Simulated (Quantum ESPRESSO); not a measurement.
# SrTiO3, cubic perovskite type, strained in the (001) plane: a series in biaxial strain in the plane, part 7 of 8

Wanted: a table for SrTiO3, cubic perovskite type, strained in the (001) plane against biaxial strain in the plane, and what can be fitted to it.

Quantum ESPRESSO 7.5; plane-wave DFT, PBE, GBRV ultrasoft pseudopotentials.

So far. Step 9 (Variable-cell relaxation, 3 %):  The last row is no step: it is a fresh SCF in the final cell with a new plane-wave basis, +1 meV from the row before.

## 12. Variable-cell relaxation, 4 %

Input file m8.relax.in:

```
&control
  prefix = 'm8.relax'
  outdir = './out'
  pseudo_dir = './pseudo'
  nstep = 40
  forc_conv_thr = 0.001
  calculation = 'vc-relax'
/
&system
  ibrav = 0
  nat = 5
  ntyp = 3
  ecutwfc = 50
  ecutrho = 250
  occupations = 'fixed'
/
&electrons
  conv_thr = 1e-10
  mixing_beta = 0.6
  electron_maxstep = 120
/
&ions
/
&cell
  cell_dofree = 'z'
  press_conv_thr = 0.3
/
ATOMIC_SPECIES
  Sr  87.6200  sr_pbe_v1.uspp.F.UPF
  O   15.9990  o_pbe_v1.2.uspp.F.UPF
  Ti  47.8670  ti_pbe_v1.4.uspp.F.UPF
CELL_PARAMETERS angstrom
  4.09429661680000 0.00000000000000 0.00000000000000
  0.00000000000000 4.09429661680000 0.00000000000000
  0.00000000000000 0.00000000000000 3.93682367000000
ATOMIC_POSITIONS crystal
  Sr  0.000000000000 0.000000000000 0.000000000000
  O   0.500000000000 0.500000000000 0.000000000000
  Ti  0.500000000000 0.500000000000 0.500000000000
  O   0.500000000000 0.000000000000 0.500000000000
  O   0.000000000000 0.500000000000 0.500000000000
K_POINTS automatic
  6 6 6 0 0 0
```

The run is started by

```sh
$ OMP_NUM_THREADS=1 mpirun -n 4 pw.x -nk 4 -in m8.relax.in > m8.relax.out
```

The log of the run:

```text
[banner, memory and clock lines left out]
Program PWSCF v.7.5 starts
[...]
Message from routine setup:
[...]
number of electrons       =        40.00
     number of Kohn-Sham states=           20
     kinetic-energy cutoff     =      50.0000  Ry
     charge density cutoff     =     250.0000  Ry
[...]
number of k points=    40
[...]
Dense  grid:    29781 G-vectors     FFT dimensions: (  40,  40,  40)
[...]
negative rho (up, down):  6.544E-02 0.000E+00
     Starting wfcs are   35 randomized atomic wfcs
[...]
negative rho (up, down):  6.412E-02 0.000E+00
[...]
estimated scf accuracy    <       1.02139819 Ry
[...]
negative rho (up, down):  6.401E-02 0.000E+00
[...]
estimated scf accuracy    <       8.92435931 Ry
[...]
negative rho (up, down):  6.512E-02 0.000E+00
[...]
estimated scf accuracy    <       0.17159090 Ry
[...]
negative rho (up, down):  6.594E-02 0.000E+00
[...]
estimated scf accuracy    <       0.10130700 Ry
[...]
negative rho (up, down):  6.622E-02 0.000E+00
[...]
estimated scf accuracy    <       0.00722155 Ry
[...]
negative rho (up, down):  6.621E-02 0.000E+00
[...]
estimated scf accuracy    <       0.00388254 Ry
[...]
negative rho (up, down):  6.619E-02 0.000E+00
[...]
estimated scf accuracy    <       0.00119759 Ry
[...]
negative rho (up, down):  6.618E-02 0.000E+00
[...]
estimated scf accuracy    <       0.00006768 Ry
[...]
negative rho (up, down):  6.618E-02 0.000E+00
[...]
estimated scf accuracy    <       0.00075946 Ry
[...]
negative rho (up, down):  6.619E-02 0.000E+00
[...]
estimated scf accuracy    <       0.00081744 Ry
[...]
negative rho (up, down):  6.619E-02 0.000E+00
[...]
estimated scf accuracy    <       0.00009044 Ry
[...]
negative rho (up, down):  6.618E-02 0.000E+00
[...]
estimated scf accuracy    <       0.00003460 Ry
[...]
negative rho (up, down):  6.618E-02 0.000E+00
[...]
estimated scf accuracy    <       0.00000638 Ry
[...]
negative rho (up, down):  6.618E-02 0.000E+00
[...]
estimated scf accuracy    <       0.00000353 Ry
[...]
negative rho (up, down):  6.618E-02 0.000E+00
[...]
estimated scf accuracy    <       0.00000005 Ry
[...]
negative rho (up, down):  6.618E-02 0.000E+00
[...]
estimated scf accuracy    <       0.00000022 Ry
[...]
negative rho (up, down):  6.618E-02 0.000E+00
[...]
estimated scf accuracy    <       0.00000006 Ry
[...]
negative rho (up, down):  6.618E-02 0.000E+00
[...]
estimated scf accuracy    <          2.2E-09 Ry
[...]
negative rho (up, down):  6.618E-02 0.000E+00
[...]
estimated scf accuracy    <          9.5E-10 Ry
[...]
negative rho (up, down):  6.618E-02 0.000E+00
[...]
estimated scf accuracy    <          1.4E-10 Ry
[...]
negative rho (up, down):  6.618E-02 0.000E+00
[...]
highest occupied level (ev):     8.6933
!    total energy              =    -286.99911937 Ry
     estimated scf accuracy    <          7.8E-11 Ry
[...]
one-electron contribution =     -87.41629231 Ry
     hartree contribution      =      63.88173301 Ry
     xc contribution           =     -58.18571115 Ry
     ewald contribution        =    -205.27884893 Ry
     convergence has been achieved in  21 iterations
     negative rho (up, down):  6.618E-02 0.000E+00
[...]
Total force =     0.000000     Total SCF correction =     0.000000
[...]
negative rho (up, down):  6.618E-02 0.000E+00
[...]
negative rho (up, down):  6.636E-02 0.000E+00
[...]
negative rho (up, down):  6.634E-02 0.000E+00
[...]
estimated scf accuracy    <       0.00008987 Ry
[...]
negative rho (up, down):  6.633E-02 0.000E+00
[...]
estimated scf accuracy    <       0.00007022 Ry
[...]
negative rho (up, down):  6.633E-02 0.000E+00
[...]
estimated scf accuracy    <       0.00000948 Ry
[...]
negative rho (up, down):  6.633E-02 0.000E+00
[...]
estimated scf accuracy    <       0.00000368 Ry
[...]
negative rho (up, down):  6.634E-02 0.000E+00
[...]
estimated scf accuracy    <       0.00000040 Ry
[...]
negative rho (up, down):  6.635E-02 0.000E+00
[...]
estimated scf accuracy    <       0.00000002 Ry
[...]
negative rho (up, down):  6.635E-02 0.000E+00
[...]
estimated scf accuracy    <       0.00000001 Ry
[...]
negative rho (up, down):  6.635E-02 0.000E+00
[...]
estimated scf accuracy    <          1.2E-09 Ry
[...]
negative rho (up, down):  6.635E-02 0.000E+00
[...]
estimated scf accuracy    <          2.8E-10 Ry
[...]
negative rho (up, down):  6.635E-02 0.000E+00
[...]
highest occupied level (ev):     8.8424
!    total energy              =    -287.00089185 Ry
     estimated scf accuracy    <          2.1E-11 Ry
[...]
one-electron contribution =     -86.35152260 Ry
     hartree contribution      =      63.59437870 Ry
     xc contribution           =     -58.22167441 Ry
     ewald contribution        =    -206.02207353 Ry
     convergence has been achieved in  10 iterations
     negative rho (up, down):  6.635E-02 0.000E+00
[...]
Total force =     0.000000     Total SCF correction =     0.000000
[...]
negative rho (up, down):  6.635E-02 0.000E+00
[...]
negative rho (up, down):  6.651E-02 0.000E+00
[...]
negative rho (up, down):  6.649E-02 0.000E+00
[...]
estimated scf accuracy    <       0.00010159 Ry
[...]
negative rho (up, down):  6.648E-02 0.000E+00
[...]
estimated scf accuracy    <       0.00008656 Ry
[...]
negative rho (up, down):  6.648E-02 0.000E+00
[...]
estimated scf accuracy    <       0.00000736 Ry
[...]
negative rho (up, down):  6.649E-02 0.000E+00
[...]
estimated scf accuracy    <       0.00000470 Ry
[...]
negative rho (up, down):  6.649E-02 0.000E+00
[...]
estimated scf accuracy    <       0.00000066 Ry
[...]
negative rho (up, down):  6.650E-02 0.000E+00
[...]
estimated scf accuracy    <       0.00000002 Ry
[...]
negative rho (up, down):  6.651E-02 0.000E+00
[...]
estimated scf accuracy    <       0.00000001 Ry
[...]
negative rho (up, down):  6.651E-02 0.000E+00
[...]
estimated scf accuracy    <          2.5E-10 Ry
[...]
negative rho (up, down):  6.651E-02 0.000E+00
[...]
estimated scf accuracy    <          2.4E-10 Ry
[...]
negative rho (up, down):  6.651E-02 0.000E+00
[...]
estimated scf accuracy    <          3.4E-12 Ry
[...]
negative rho (up, down):  6.651E-02 0.000E+00
[...]
estimated scf accuracy    <          2.8E-12 Ry
[...]
negative rho (up, down):  6.651E-02 0.000E+00
[...]
highest occupied level (ev):     8.9948
!    total energy              =    -287.00141820 Ry
     estimated scf accuracy    <          7.6E-13 Ry
[...]
one-electron contribution =     -85.28416727 Ry
     hartree contribution      =      63.31431582 Ry
     xc contribution           =     -58.25975324 Ry
     ewald contribution        =    -206.77181351 Ry
     convergence has been achieved in  12 iterations
     negative rho (up, down):  6.651E-02 0.000E+00
[...]
Total force =     0.000000     Total SCF correction =     0.000000
[...]
negative rho (up, down):  6.651E-02 0.000E+00
[...]
negative rho (up, down):  6.649E-02 0.000E+00
[...]
negative rho (up, down):  6.649E-02 0.000E+00
[...]
estimated scf accuracy    <       0.00000155 Ry
[...]
negative rho (up, down):  6.649E-02 0.000E+00
[...]
estimated scf accuracy    <       0.00000121 Ry
[...]
negative rho (up, down):  6.649E-02 0.000E+00
[...]
estimated scf accuracy    <       0.00000016 Ry
[...]
negative rho (up, down):  6.649E-02 0.000E+00
[...]
estimated scf accuracy    <       0.00000011 Ry
[...]
negative rho (up, down):  6.649E-02 0.000E+00
[...]
estimated scf accuracy    <       0.00000002 Ry
[...]
negative rho (up, down):  6.649E-02 0.000E+00
[...]
estimated scf accuracy    <          7.4E-09 Ry
[...]
negative rho (up, down):  6.649E-02 0.000E+00
[...]
estimated scf accuracy    <          7.6E-10 Ry
[...]
negative rho (up, down):  6.649E-02 0.000E+00
[...]
estimated scf accuracy    <          7.8E-10 Ry
[...]
negative rho (up, down):  6.649E-02 0.000E+00
[...]
estimated scf accuracy    <          3.9E-11 Ry
[...]
negative rho (up, down):  6.649E-02 0.000E+00
[...]
estimated scf accuracy    <          1.1E-10 Ry
[...]
negative rho (up, down):  6.649E-02 0.000E+00
[...]
estimated scf accuracy    <          2.0E-11 Ry
[...]
negative rho (up, down):  6.649E-02 0.000E+00
[...]
estimated scf accuracy    <          2.6E-12 Ry
[...]
negative rho (up, down):  6.649E-02 0.000E+00
[...]
highest occupied level (ev):     8.9761
!    total energy              =    -287.00142770 Ry
     estimated scf accuracy    <          1.4E-14 Ry
[...]
one-electron contribution =     -85.41406131 Ry
     hartree contribution      =      63.34795637 Ry
     xc contribution           =     -58.25500527 Ry
     ewald contribution        =    -206.68031748 Ry
     convergence has been achieved in  13 iterations
     negative rho (up, down):  6.649E-02 0.000E+00
[...]
Total force =     0.000000     Total SCF correction =     0.000000
[...]
negative rho (up, down):  6.649E-02 0.000E+00
[...]
number of electrons       =        40.00
     number of Kohn-Sham states=           20
     kinetic-energy cutoff     =      50.0000  Ry
     charge density cutoff     =     250.0000  Ry
[...]
number of k points=    40
[...]
Dense  grid:    29093 G-vectors     FFT dimensions: (  40,  40,  40)
[...]
negative rho (up, down):  6.574E-02 0.000E+00
     Starting wfcs are   35 randomized atomic wfcs
[...]
negative rho (up, down):  6.413E-02 0.000E+00
[...]
estimated scf accuracy    <       0.95200858 Ry
[...]
negative rho (up, down):  6.424E-02 0.000E+00
[...]
estimated scf accuracy    <       6.13044843 Ry
[...]
negative rho (up, down):  6.555E-02 0.000E+00
[...]
estimated scf accuracy    <       0.19508638 Ry
[...]
negative rho (up, down):  6.638E-02 0.000E+00
[...]
estimated scf accuracy    <       0.09399805 Ry
[...]
negative rho (up, down):  6.660E-02 0.000E+00
[...]
estimated scf accuracy    <       0.00080355 Ry
[...]
negative rho (up, down):  6.659E-02 0.000E+00
[...]
estimated scf accuracy    <       0.00382637 Ry
[...]
negative rho (up, down):  6.654E-02 0.000E+00
[...]
estimated scf accuracy    <       0.00137579 Ry
[...]
negative rho (up, down):  6.652E-02 0.000E+00
[...]
estimated scf accuracy    <       0.00001044 Ry
[...]
negative rho (up, down):  6.651E-02 0.000E+00
[...]
estimated scf accuracy    <       0.00004072 Ry
[...]
negative rho (up, down):  6.650E-02 0.000E+00
[...]
estimated scf accuracy    <       0.00000064 Ry
[...]
negative rho (up, down):  6.650E-02 0.000E+00
[...]
estimated scf accuracy    <       0.00000003 Ry
[...]
negative rho (up, down):  6.649E-02 0.000E+00
[...]
estimated scf accuracy    <       0.00000002 Ry
[...]
negative rho (up, down):  6.649E-02 0.000E+00
[...]
estimated scf accuracy    <          3.9E-11 Ry
[...]
negative rho (up, down):  6.649E-02 0.000E+00
[...]
estimated scf accuracy    <          2.0E-10 Ry
[...]
negative rho (up, down):  6.649E-02 0.000E+00
[...]
estimated scf accuracy    <          6.3E-12 Ry
[...]
negative rho (up, down):  6.649E-02 0.000E+00
[...]
highest occupied level (ev):     8.9763
!    total energy              =    -287.00130285 Ry
     estimated scf accuracy    <          5.7E-13 Ry
[...]
one-electron contribution =     -85.41390997 Ry
     hartree contribution      =      63.34789247 Ry
     xc contribution           =     -58.25496786 Ry
     ewald contribution        =    -206.68031748 Ry
     convergence has been achieved in  16 iterations
     negative rho (up, down):  6.649E-02 0.000E+00
[...]
Total force =     0.000000     Total SCF correction =     0.000000
[...]
negative rho (up, down):  6.649E-02 0.000E+00
[...]
```

Wall time 71 s (4 MPI ranks of Intel Xeon at 2.70GHz, shared host); peak memory 0.42 GiB; 4.7 min of CPU time.

Step by step:

| step | energy less that of the first step (eV) | largest force (eV/Å) | volume (Å³) |
| --- | --- | --- | --- |
| 1 | 0.0000 | 0.0000 | 65.99 |
| 2 | -0.0241 | 0.0000 | 65.24 |
| 3 | -0.0313 | 0.0000 | 64.47 |
| 4 | -0.0314 | 0.0000 | 64.57 |
| 5 | -0.0297 | 0.0000 | 64.57 |

| conventional cell, symmetrised | before | after | change |
| --- | --- | --- | --- |
| a (Å) | 4.094 | 4.094 | +0.0 % |
| b (Å) | 4.094 | 4.094 | +0.0 % |
| c (Å) | 3.937 | 3.852 | -2.2 % |
| volume (Å³/atom) | 13.20 | 12.91 | -2.2 % |

 The last row is no step: it is a fresh SCF in the final cell with a new plane-wave basis, +2 meV from the row before.

Numbers from this step:

```
free energy                    : -3904.8517 eV
valence top, on the run's zero : 8.976 eV
```

(Part 7 of 8 ends here.)

[Logs are printed without paths, hosts, clocks, repeated set-up lines and the standing remarks that a program may print on its own settings, such as how far it seeks lower states.]

[Hosts, paths, dates, database ids (printed as entryN), source tags and the programs' standing remarks are cut or masked in the printed files.]

[Maps of the electrostatic potential energy from the unnamed code leave out the sawtooth potential of an applied field or a dipole correction, so their vacuum need not be flat; planar profiles and work functions include it.]
